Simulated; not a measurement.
Entries from a set of simulations; values are calculated unless marked as measured.

Simulated STM of 1T-NbSTe, 2 layers, AA. The cell holds 6 atoms: 2 Te, 2 Nb and 2 S. Its edges and angles: a = 3.489 Å, b = 3.489 Å, c = 26.667 Å, α = 90.0°, β = 90.0°, γ = 120.0°. Vacuum lies along c. The calculation used plane-wave DFT, PBE-D4, built-in PAW; Tersoff-Hamann images (and 3 further levels or steps), with cutoff 420 eV, 18×18×1 k-mesh, smearing width 0.05 eV, surface 1T-NbSTe, 2 layers, AA, biases (-0.8, -2, -3, 0.8, 2, 3) V, heights (2.5, 4) Å in one of its runs. The work function is 5.23 eV. The filled states, sample bias -0.8 V, setpoint the mean density at 2.5 Å are corrugation 0.95 Å, highest over S, the filled states, sample bias -0.8 V, setpoint the mean density at 4 Å are corrugation 0.32 Å, highest over S and the filled states, sample bias -2 V, setpoint the mean density at 2.5 Å are corrugation 0.83 Å, highest over S. The filled states, sample bias -2 V, setpoint the mean density at 4 Å are corrugation 0.29 Å, highest over S and the filled states, sample bias -3 V, setpoint the mean density at 2.5 Å are corrugation 0.80 Å, highest over S. The filled states, sample bias -3 V, setpoint the mean density at 4 Å are corrugation 0.31 Å, highest over S and the empty states, sample bias +0.8 V, setpoint the mean density at 2.5 Å are corrugation 0.74 Å, highest over S. The empty states, sample bias +0.8 V, setpoint the mean density at 4 Å are corrugation 0.15 Å, highest over S, the empty states, sample bias +2 V, setpoint the mean density at 2.5 Å are corrugation 0.59 Å, highest over S and the empty states, sample bias +2 V, setpoint the mean density at 4 Å are corrugation 0.12 Å, highest over S. The empty states, sample bias +3 V, setpoint the mean density at 2.5 Å are corrugation 0.43 Å, highest over S and the empty states, sample bias +3 V, setpoint the mean density at 4 Å are corrugation 0.068 Å, highest over S. It took 6 runs, 6.8 min in all on 4 threads of Arm Neoverse V2, shared host (the runs of this entry). The bright spots lie over S in the filled states and over S in the empty states, with corrugations from 0.068 to 0.95 Å. Between 3 and 5 Å the density falls as exp(−2κz) with κ from 0.99 to 1.41 Å⁻¹, so the current drops by a factor of 7.2 to 17 per ångström. The program's warnings: xc potential rough in thin density. The first relaxation ran with spin and lost its moment, and the later runs have none; other magnetic states were not tried. Spin-orbit coupling is left out, which matters for the bands of elements this heavy.

```xyz
6
Lattice="3.4894 0.0000 0.0000 -1.7447 3.0219 0.0000 0.0000 0.0000 26.6669" Properties=species:S:1:pos:R:3
Te    1.7447    1.0073    8.5000
Nb    0.0000    0.0000   10.4621
S     0.0000    2.0146   11.8866
Te    1.7447    1.0073   14.7846
Nb    0.0000    0.0000   16.7433
S     0.0000    2.0146   18.1669
```

[Logs are printed without paths, hosts, clocks, repeated set-up lines and the standing remarks that a program may print on its own settings, such as how far it seeks lower states.]

[Hosts, paths, dates, database ids (printed as entryN), source tags and the programs' standing remarks are cut or masked in the printed files.]
